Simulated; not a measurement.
## NaCl (001) on SrNbO3(001): work function and capacitance

Aim: how a film of NaCl (001) changes the work function of SrNbO3(001), and how thick it looks to a field.

Program: an electronic-structure code. Level of theory: plane-wave DFT, PBE-D3(BJ), built-in PAW. Results are calculated unless marked as measured.

### Step 1. Set-up

The cell holds 15 atoms: 3 Sr, 9 O and 3 Nb. Its edges and angles: a = 3.988 Å, b = 3.988 Å, c = 28.114 Å, α = 90.0°, β = 90.0°, γ = 90.0°. Vacuum lies along c.

### Step 2. The bare metal

The metal alone, strained to the film's lattice, gives the work function from which the change is counted. The dipole correction removes the false field that a one-sided slab makes across the periodic vacuum, so each face gets a flat vacuum level of its own.

input.yaml reads:

```yaml
crystal:
  lattice:
    - [3.98808225, 0.0, 0.0]
    - [0.0, 3.98808225, 0.0]
    - [0.0, 0.0, 28.1142950595]
  atoms:
    - { symbol: Sr, position: [0.0, 0.0, 0.3201218448] }
    - { symbol: O, position: [0.5, 0.5, 0.3201218448] }
    - { symbol: Nb, position: [0.5, 0.5, 0.3920731069] }
    - { symbol: O, position: [0.0, 0.5, 0.3920731069] }
    - { symbol: O, position: [0.5, 0.0, 0.3920731069] }
    - { symbol: Sr, position: [0.0, 0.0, 0.464024369] }
    - { symbol: O, position: [0.5, 0.5, 0.464024369] }
    - { symbol: Nb, position: [0.5, 0.5, 0.535975631] }
    - { symbol: O, position: [0.0, 0.5, 0.535975631] }
    - { symbol: O, position: [0.5, 0.0, 0.535975631] }
    - { symbol: Sr, position: [0.0, 0.0, 0.6079268931] }
    - { symbol: O, position: [0.5, 0.5, 0.6079268931] }
    - { symbol: Nb, position: [0.5, 0.5, 0.6798781552] }
    - { symbol: O, position: [0.0, 0.5, 0.6798781552] }
    - { symbol: O, position: [0.5, 0.0, 0.6798781552] }
kpoints:
  mp_grid: { grid: [8, 8, 1] }
hamiltonian:
  xc: pbe
  dispersion: d3bj
scf:
  occupations: { method: fermi_dirac, width: 0.1 }
  convergence: { dr2_threshold: 1.0e-09 }
efield:
  axis: 3
  dipole_correction: true
  ramp_position: 0.97
  ramp_width: 0.06
relax:
  f_tol: 0.005
  max_steps: 90
  constraints: [{ sites: [0, 1, 2, 3, 4, 5, 6] }]
output:
  write_potential: true
  write_density: true
  volumetric_format: npy
```

Run with:

```
$ dft run input.yaml --threads 4 --pin off --max-ram 12288MiB --backend cpu --events-out ev --progress --plain --runs-dir out
```

Numbers of over 12 decimals in the logs are rounded to 6 here.

Output:

```text
Engine: dft, aarch64-unknown-linux-gnu
Pseudopotentials: kind: paw
Pseudopotential: Sr, paw, valence charge 10, recommended cutoff 420 eV (normal), Sr.paw
Pseudopotential: O, paw, valence charge 6, recommended cutoff 420 eV (normal), O.paw
Pseudopotential: Nb, paw, valence charge 13, recommended cutoff 420 eV (normal), Nb.paw
Functional definition: PBE
  parameter kappa = 0.804
  parameter beta = 0.066725
  exchange = pbe_x(kappa = kappa, mu = beta*pi^2/3)
  correlation = pbe_c(beta = beta)
Crystal: 15 atoms, lattice volume = 447.152 Å³
Basis set: ecut = 420 eV, 8757 PW (Γ), exchange–correlation on 54×54×384 points (8 copies of the dense FFT grid, shifted against one another)
Bands: 77, of which v1, the nominal top of the filled ones, is band 62 counted from 1 (61 counted from 0)
Symmetry: 8 space group operations
Space group: P4mm (ITA 99), of the structure as read, at distance tolerance 7.6e-5 Å
k-points: 15 of 64
Non-local potential: Sr, projectors of the file, l = 0: 3, l = 1: 2, l = 2: 2
Non-local potential: O, projectors of the file, l = 0: 2, l = 1: 2, l = 2: 1
Non-local potential: Nb, projectors of the file, l = 0: 3, l = 1: 2, l = 2: 2, l = 3: 1
PAW form: soft (Blöchl's): semilocal exchange-correlation on the pseudo side does not see the compensation charge
PAW one-centre angular grid: Sr, 110 points (default); XC on 64 Gauss nodes
PAW one-centre angular grid: O, 110 points (default); XC on 64 Gauss nodes
PAW one-centre angular grid: Nb, 590 points (default); XC on 64 Gauss nodes
Initial density: superposition of atomic densities (neutral atoms: chi_scale 0, normalization atom), corrected by the library's trained network
Initial wavefunctions: pseudopotential atomic-orbital guess
Functional: x = pbe(κ = 0.804, μ = 0.219515), c = pbe(β = 0.066725)
SCF iter   1: F=—  HF=-29417.504252 eV  |F-HF|=—  |Δ(HF+E_count)|=         —  Δρ=5.16e-3  dr2=1.90e0  ethr=1.77e-3  p=-0.091 e·Å  D=-3.67e-2 V/Å  ΔV_dip=1.03 eV  dr2_dipole=1.03e0  V_vac-E_F(+/−)=3.10/2.07 eV  ⟨swp⟩=13.9  Hψ=7401  notcnv=0
efield: sawtooth ramp at fractional position 0.9700 (set: `efield.ramp_position`, or a place that a band, a saddle search or an elastic batch's reference lends), width 0.0600; the density the first Hamiltonian is built on has a dipole p = -0.091 e·Å; the dipole correction subtracts the counter field D = -3.67e-2 V/Å, which shifts the + side's vacuum level by +1.03 eV against the − side's; the planar-averaged density in the ramp window peaks in size at 2.2e-5 e/Å³
preconditioner: auto → LDOS  [metal: Δε(μ)=0.038 eV  Ē_g=12.731 eV  σ=0.100 eV  W_gap=0.09  n_scr=70 (ndim 8)  ℏωp=16.9 eV  f_vac=0.529  D(μ)=5.13/eV (n_scr^D=12)  β→1.0]
SCF iter   2: F=—  HF=-29417.446867 eV  |F-HF|=—  |Δ(HF+E_count)|=   5.74e-2  Δρ=2.87e-3  dr2=9.59e-2  ethr=1.54e-3  p=0.026 e·Å  D=1.06e-2 V/Å  ΔV_dip=-0.30 eV  dr2_dipole=8.74e-3  V_vac-E_F(+/−)=1.94/2.24 eV  ⟨swp⟩=4.3  Hψ=1652  notcnv=0  defer=10
SCF iter   3: F=—  HF=-29417.443152 eV  |F-HF|=—  |Δ(HF+E_count)|=   3.72e-3  Δρ=1.50e-3  dr2=1.32e-2  ethr=7.80e-5  p=0.010 e·Å  D=3.89e-3 V/Å  ΔV_dip=-0.11 eV  dr2_dipole=3.99e-3  V_vac-E_F(+/−)=2.15/2.26 eV  ⟨swp⟩=3.5  Hψ=2222  notcnv=0  defer=12
SCF iter   4: F=—  HF=-29417.440931 eV  |F-HF|=—  |Δ(HF+E_count)|=   2.22e-3  Δρ=3.77e-4  dr2=8.04e-4  ethr=1.07e-5  p=0.017 e·Å  D=6.83e-3 V/Å  ΔV_dip=-0.19 eV  dr2_dipole=3.14e-4  V_vac-E_F(+/−)=2.08/2.28 eV  ⟨swp⟩=2.1  Hψ=2036  notcnv=0  defer=6
SCF iter   5: F=—  HF=-29417.440876 eV  |F-HF|=—  |Δ(HF+E_count)|=   5.50e-5  Δρ=1.23e-4  dr2=1.07e-4  ethr=6.54e-7  p=0.021 e·Å  D=8.38e-3 V/Å  ΔV_dip=-0.24 eV  dr2_dipole=9.82e-6  V_vac-E_F(+/−)=2.05/2.29 eV  ⟨swp⟩=2.3  Hψ=1810  notcnv=0  defer=6
SCF iter   6: F=—  HF=-29417.440898 eV  |F-HF|=—  |Δ(HF+E_count)|=   2.18e-5  Δρ=4.45e-5  dr2=3.36e-5  ethr=8.67e-8  p=0.023 e·Å  D=9.30e-3 V/Å  ΔV_dip=-0.26 eV  dr2_dipole=2.78e-7  V_vac-E_F(+/−)=2.04/2.30 eV  ⟨swp⟩=2.2  Hψ=1837  notcnv=0  defer=6
SCF iter   7: F=—  HF=-29417.443167 eV  |F-HF|=—  |Δ(HF+E_count)|=   2.27e-3  Δρ=3.14e-5  dr2=9.44e-6  ethr=2.73e-8  p=0.025 e·Å  D=9.95e-3 V/Å  ΔV_dip=-0.28 eV  dr2_dipole=1.56e-7  V_vac-E_F(+/−)=2.04/2.32 eV  ⟨swp⟩=2.6  Hψ=2143  notcnv=0  defer=6
SCF iter   8: F=—  HF=-29417.443923 eV  |F-HF|=—  |Δ(HF+E_count)|=   7.56e-4  Δρ=2.46e-5  dr2=3.30e-6  ethr=7.67e-9  p=0.026 e·Å  D=1.03e-2 V/Å  ΔV_dip=-0.29 eV  dr2_dipole=8.15e-9  V_vac-E_F(+/−)=2.04/2.33 eV  ⟨swp⟩=2.7  Hψ=1873  notcnv=0  defer=6
SCF iter   9: F=—  HF=-29417.443924 eV  |F-HF|=—  |Δ(HF+E_count)|=   4.13e-7  Δρ=8.87e-6  dr2=4.92e-7  ethr=2.68e-9  p=0.026 e·Å  D=1.05e-2 V/Å  ΔV_dip=-0.29 eV  dr2_dipole=1.65e-10  V_vac-E_F(+/−)=2.04/2.33 eV  ⟨swp⟩=2.3  Hψ=1857  notcnv=0  defer=6
SCF iter  10: F=—  HF=-29417.443924 eV  |F-HF|=—  |Δ(HF+E_count)|=   3.06e-7  Δρ=2.74e-6  dr2=5.11e-8  ethr=4.00e-10  p=0.026 e·Å  D=1.05e-2 V/Å  ΔV_dip=-0.30 eV  dr2_dipole=8.90e-10  V_vac-E_F(+/−)=2.04/2.33 eV  ⟨swp⟩=2.7  Hψ=1780  notcnv=0  defer=6
SCF iter  11: F=—  HF=-29417.443924 eV  |F-HF|=—  |Δ(HF+E_count)|=   2.68e-8  Δρ=1.16e-6  dr2=1.07e-8  ethr=4.16e-11  p=0.026 e·Å  D=1.05e-2 V/Å  ΔV_dip=-0.30 eV  dr2_dipole=1.77e-9  V_vac-E_F(+/−)=2.04/2.33 eV  ⟨swp⟩=2.7  Hψ=1986  notcnv=0  defer=6
SCF iter  12: F=—  HF=-29417.443924 eV  |F-HF|=—  |Δ(HF+E_count)|=   4.51e-9  Δρ=6.41e-7  dr2=4.49e-9  ethr=8.71e-12  p=0.026 e·Å  D=1.05e-2 V/Å  ΔV_dip=-0.30 eV  dr2_dipole=9.67e-10  V_vac-E_F(+/−)=2.04/2.33 eV  ⟨swp⟩=2.5  Hψ=1856  notcnv=0  defer=6
SCF iter  13: F=—  HF=-29417.443924 eV  |F-HF|=—  |Δ(HF+E_count)|=   2.84e-9  Δρ=3.40e-7  dr2=1.53e-9  ethr=3.65e-12  p=0.026 e·Å  D=1.05e-2 V/Å  ΔV_dip=-0.30 eV  dr2_dipole=4.69e-10  V_vac-E_F(+/−)=2.04/2.33 eV  ⟨swp⟩=2.3  Hψ=1618  notcnv=0  defer=6
SCF iter  14: F=-29417.443924 eV  HF=-29417.443924 eV  |F-HF|=2.55e-11  |Δ(HF+E_count)|=   1.56e-9  Δρ=8.88e-8  dr2=1.49e-10  ethr=1.00e-12  p=0.026 e·Å  D=1.05e-2 V/Å  ΔV_dip=-0.30 eV  dr2_dipole=9.59e-11  V_vac-E_F(+/−)=2.04/2.33 eV  ⟨swp⟩=9.3  Hψ=7302  notcnv=0
WARN: efield: at this solve's end the planar-averaged density reaches 1.15e-5 e/Å³ inside the ramp window [0.9344, 0.0656] (bound 1e-5 e/Å³); by the running means of the window's planes the mean density over a ramp is at most 1.14e-5 e/Å³, which is held to the bound (the quickstart, § The vacuum guard, A window that rings); the window's nearer edge stands 7.16 Å from this solve's nearest atom along the axis. Its work [...]
SCF 1 converged in 14 iterations: F = -29417.443924 eV  dr2 = 1.49e-10
[...]
relax step   5: F+E_penalty+E_count = -29417.54333049 eV  Δ(F+E_penalty+E_count) = -5.537e-6 eV  max|allowed force component| = 1.072e-2 eV/Å  Δτ_max = 0.0029 Å  (8 SCF iters, accepted)
SCF iter   1: F=—  HF=-29417.540441 eV  |F-HF|=—  |Δ(HF+E_count)|=         —  Δρ=9.81e-5  dr2=8.32e-5  ethr=7.93e-7  p=0.028 e·Å  D=1.11e-2 V/Å  ΔV_dip=-0.31 eV  dr2_dipole=5.61e-7  V_vac-E_F(+/−)=2.03/2.35 eV  ⟨swp⟩=2.0  Hψ=1971  notcnv=0  defer=10
efield: sawtooth ramp at fractional position 0.9700 (set: `efield.ramp_position`, or a place that a band, a saddle search or an elastic batch's reference lends), width 0.0600; the density the first Hamiltonian is built on has a dipole p = 0.028 e·Å; the dipole correction subtracts the counter field D = 1.11e-2 V/Å, which shifts the + side's vacuum level by -0.31 eV against the − side's; the planar-averaged density in the ramp window peaks in size at 1.1e-5 e/Å³
preconditioner: auto → LDOS  [metal: Δε(μ)=0.013 eV  Ē_g=12.759 eV  σ=0.100 eV  W_gap=0.03  n_scr=70 (ndim 8)  ℏωp=16.9 eV  f_vac=0.532  D(μ)=4.73/eV (n_scr^D=12)  β→1.0]
SCF iter   2: F=—  HF=-29417.542618 eV  |F-HF|=—  |Δ(HF+E_count)|=   2.18e-3  Δρ=6.30e-5  dr2=2.62e-5  ethr=6.77e-8  p=0.028 e·Å  D=1.14e-2 V/Å  ΔV_dip=-0.32 eV  dr2_dipole=3.87e-7  V_vac-E_F(+/−)=2.03/2.35 eV  ⟨swp⟩=2.3  Hψ=2221  notcnv=0  defer=10
SCF iter   3: F=—  HF=-29417.542612 eV  |F-HF|=—  |Δ(HF+E_count)|=   6.04e-6  Δρ=1.45e-5  dr2=1.12e-6  ethr=2.13e-8  p=0.028 e·Å  D=1.13e-2 V/Å  ΔV_dip=-0.32 eV  dr2_dipole=5.79e-8  V_vac-E_F(+/−)=2.03/2.35 eV  ⟨swp⟩=2.0  Hψ=1989  notcnv=0  defer=10
SCF iter   4: F=—  HF=-29417.543360 eV  |F-HF|=—  |Δ(HF+E_count)|=   7.48e-4  Δρ=4.34e-6  dr2=7.48e-8  ethr=9.11e-10  p=0.028 e·Å  D=1.13e-2 V/Å  ΔV_dip=-0.32 eV  dr2_dipole=1.07e-8  V_vac-E_F(+/−)=2.03/2.35 eV  ⟨swp⟩=2.1  Hψ=2007  notcnv=0  defer=10
SCF iter   5: F=—  HF=-29417.543360 eV  |F-HF|=—  |Δ(HF+E_count)|=   2.37e-8  Δρ=2.27e-6  dr2=1.91e-8  ethr=6.08e-11  p=0.028 e·Å  D=1.13e-2 V/Å  ΔV_dip=-0.32 eV  dr2_dipole=7.08e-10  V_vac-E_F(+/−)=2.03/2.35 eV  ⟨swp⟩=2.3  Hψ=1878  notcnv=0  defer=10
SCF iter   6: F=-29417.543360 eV  HF=-29417.543360 eV  |F-HF|=2.26e-10  |Δ(HF+E_count)|=   6.80e-9  Δρ=3.37e-7  dr2=5.44e-10  ethr=1.00e-12  p=0.028 e·Å  D=1.13e-2 V/Å  ΔV_dip=-0.32 eV  dr2_dipole=1.10e-10  V_vac-E_F(+/−)=2.03/2.35 eV  ⟨swp⟩=8.1  Hψ=8645  notcnv=0
WARN: efield: at this solve's end the planar-averaged density reaches 1.09e-5 e/Å³ inside the ramp window [0.9344, 0.0656] (bound 1e-5 e/Å³); the window's nearer edge stands 7.16 Å from this solve's nearest atom along the axis. Its work functions, free energy, forces, stress, dipole, levels and responses can be off, and this figure does not tell by how much. A short vacuum, a low `basis.ecutwfc` or `basis.ecutrho_ratio` and negative occupations (`scf.occupations.method`) can put density there. See the manual's quickstart, § The vacuum guard
SCF 6 converged in 6 iterations: F = -29417.543360 eV  dr2 = 5.44e-10
relax step   6: F+E_penalty+E_count = -29417.54336011 eV  Δ(F+E_penalty+E_count) = -2.962e-5 eV  max|allowed force component| = 1.540e-3 eV/Å  Δτ_max = 0.0020 Å  (6 SCF iters, accepted)
NSCF: frozen V_eff on 15 k-points
the band table was solved once a step of the walk had ended and its energy, with any forces and stress, was formed, with the checks that follow a solve (6277 applications of the Hamiltonian). They found nothing against the state; the energy, forces and stress were not computed again (output.eigenvalues in the input reference)
WARN: The output density's exchange-correlation potential varies sharply where the density is thin. Do not read a vacuum level from v_tot or v_xc, or from such a field of the output density. On a cell that repeats whose density bears no net charge and no dipole along the vacuum's axis use v_es (v_loc + v_h of the components); under efield.dipole_correction with no amplitude use v_es + v_field, which holds any externa [...]
SCF converged after 6 iterations
Free energy (F): -29417.543360 eV
Harris-Foulkes:  -29417.543360 eV  (|F-HF|=2.26e-10)
Internal energy: -29417.388102 eV  (E = F + TS)
E sigma→0 (E₀):  -29417.465731 eV
Entropy (-TS):   -0.155258 eV (-10.351 meV/atom)
Fermi energy:    4.828998 eV
Dipole field:    D = 0.011310 V/Å  (p = 0.027948 e·Å, saw-weighted, corrected)
Work function:   Φ+ = 2.0277 eV   Φ− = 2.3457 eV
Levels:          The Fermi level and band energies are counted from a zero that moves with the ramp; work functions are not
Vacuum region:   at the solve's end the planar-averaged density reaches 1.09e-5 e/Å³ inside the ramp window [0.9344, 0.0656] (bound 1e-5 e/Å³)
--- Per-component energies (eV) ---
  E_band       = -1568.257567
  E_kinetic    = 3506.624946
  E_local      = -139618.870435  (includes V_loc(G=0)·N_el)
  E_nonlocal   = 1387.274633
  E_hartree    = 67950.062013
  E_xc         = -1717.295505
  E_vxc        = -1981.026952  (∫ρ·V_xc dr)
  E_paw        = -18723.733318  (= ΣΔE_a)
  E_vpaw       = -762.084675  (= ΣTr[D̂ρ^β])
  E_aug_tail   = 0.021934  (compensation charges beyond the density's cutoff)
  E_efield     = 0.000158  (sawtooth field / dipole correction)
  E_vefield    = -0.315683  (∫n·V_field dr)
  E_ewald      = 57801.771014
  E_disp       = -3.243543  (pairwise vdW)
  E_smearing   = -0.155258  (= −TS)
  E_closure    = -0.000000  (closes the sum)
  Σ components = -29417.543360   (vs F -29417.543360, Δ=0.00e0)
--- Forces (eV/Å), atoms counted from 1 ---
  atom   1  Sr     0.00000000     0.00000000     0.53011723
  atom   2  O      0.00000000     0.00000000    -0.23622752
  atom   3  Nb     0.00000000     0.00000000    -0.87496585
  atom   4  O      0.00000000     0.00000000     0.14855265
  atom   5  O      0.00000000     0.00000000     0.14855265
  atom   6  Sr    -0.00000000     0.00000000     0.22404334
  atom   7  O     -0.00000000     0.00000000     0.05900545
  atom   8  Nb     0.00000000     0.00000000    -0.00121573
  atom   9  O     -0.00000000     0.00000000     0.00150726
  atom  10  O      0.00000000     0.00000000     0.00150726
  atom  11  Sr    -0.00000000     0.00000000     0.00026580
  atom  12  O     -0.00000000     0.00000000     0.00141686
  atom  13  Nb    -0.00000000     0.00000000    -0.00154037
  atom  14  O      0.00000000     0.00000000    -0.00051319
  atom  15  O     -0.00000000     0.00000000    -0.00051319
  max |Σ_I F_I| component: 7.37e-6 eV/Å
--- Band table (eV; the first three rows and the last of 15) ---
  k-point 0: bands = [... 58 lower, 0.9909, 0.9909, 3.5529, 3.7986, 3.8333, 3.8333, 4.0429, 4.6061, ... 11 higher]
  k-point 1: bands = [... 58 lower, 0.8271, 0.8789, 3.8525, 3.9854, 4.1728, 4.2133, 4.4601, 4.7273, ... 11 higher]
  k-point 2: bands = [... 58 lower, 0.6547, 0.9434, 3.9382, 4.8370, 4.9099, 4.9784, 5.1411, 5.1451, ... 11 higher]
  k-point 14: bands = [... 58 lower, 1.1839, 1.6859, 6.4101, 6.4101, 6.4933, 6.6278, 6.6278, 6.9598, ... 11 higher]
--- Relaxed structure (6 steps of the walk, 6 accepted, 0 SCFs on fresh bases) ---
  F+E_penalty+E_count = -29417.54336011 eV   max|allowed force component| = 1.540e-3 eV/Å
  atoms:
    - { symbol: Sr, position: [0.0, 0.0, 0.3201218448] }
    - { symbol: O, position: [0.5, 0.5, 0.3201218448] }
    - { symbol: Nb, position: [0.5, 0.5, 0.3920731069] }
    - { symbol: O, position: [0.0, 0.5, 0.3920731069] }
    - { symbol: O, position: [0.5, 0.0, 0.3920731069] }
    - { symbol: Sr, position: [0.0, 0.0, 0.464024369] }
    - { symbol: O, position: [0.5, 0.5, 0.464024369] }
    - { symbol: Nb, position: [0.5, 0.5, 0.536296] }
    - { symbol: O, position: [0, 0.5, 0.536116] }
    - { symbol: O, position: [0.5, 0.0, 0.536116] }
    - { symbol: Sr, position: [0, 0.0, 0.612542] }
    - { symbol: O, position: [0.5, 0.5, 0.608610] }
    - { symbol: Nb, position: [0.5, 0.5, 0.677668] }
    - { symbol: O, position: [0, 0.5, 0.679472] }
    - { symbol: O, position: [0.5, 0.0, 0.679472] }
```

Wall time 95 s (4 threads of Arm Neoverse V1, shared host); peak memory 1.2 GiB; 6.2 min of CPU time.

This run has no spin polarisation although its electron count is odd.

Step by step:

| step | energy less that of the first step (eV) | largest force component (eV/Å) |
| --- | --- | --- |
| 1 | 0.0000 | 1.7682 |
| 2 | -0.0788 | 0.6298 |
| 3 | -0.0992 | 0.0825 |
| 4 | -0.0994 | 0.0282 |
| 5 | -0.0994 | 0.0107 |
| 6 | -0.0994 | 0.0015 |

The run keeps the 8 symmetry operations that it works with, so distortions that break them were not tested.

The atoms that moved most (Å):

| atom | dx | dy | dz | length |
| --- | --- | --- | --- | --- |
| Sr11 | 0.000 | 0.000 | 0.130 | 0.130 |
| Nb13 | 0.000 | 0.000 | -0.062 | 0.062 |
| O12 | 0.000 | 0.000 | 0.019 | 0.019 |
| O14 | 0.000 | 0.000 | -0.011 | 0.011 |
| O15 | 0.000 | 0.000 | -0.011 | 0.011 |
| Nb8 | 0.000 | 0.000 | 0.009 | 0.009 |

This step gave:

| Item | Value |
| --- | --- |
| energy at zero smearing | -29417.4657 eV |
| work function, upper face | 2.028 eV |
| work function, lower face | 2.346 eV |
| dipole along the normal | 0.02795 e·Å |
| step between the vacuum levels | -0.3180 eV |

Running mean over 4.046 and then 2.82 Å of the planar mean; the ramp of the sawtooth is left out. Table of electron's electrostatic potential energy less the Fermi level by z:

| z (Å) | electron's electrostatic potential energy less the Fermi level (eV) |
| --- | --- |
| 4 | 2.24 |
| 5 | 2.00 |
| 6 | 0.847 |
| 7 | -1.36 |
| 8 | -4.33 |
| 9 | -7.22 |
| 10 | -9.27 |
| 11 | -10.2 |
| 12 | -10.3 |
| 13 | -10.2 |
| 14 | -10.0 |
| 15 | -9.98 |
| 16 | -10.1 |
| 17 | -10.1 |
| 18 | -9.40 |
| 19 | -7.32 |
| 20 | -4.42 |
| 21 | -1.23 |
| 22 | 0.898 |
| 23 | 1.93 |
| 24 | 2.02 |
| 25 | 2.03 |

The relaxation took 6 steps and lowered the energy by 0.099 eV; the largest force on the free atoms ends at 0.0015 eV/Å.

The work function of the upper face is 2.03 eV.

(Continued in part 2 of 7.)

[Logs are printed without paths, hosts, clocks, repeated set-up lines and the standing remarks that a program may print on its own settings, such as how far it seeks lower states.]

[Hosts, paths, dates, database ids (printed as entryN), source tags and the programs' standing remarks are cut or masked in the printed files.]

[Maps of the electrostatic potential energy from the program leave out the sawtooth potential of an applied field or a dipole correction, so their vacuum need not be flat; planar profiles and work functions include it.]
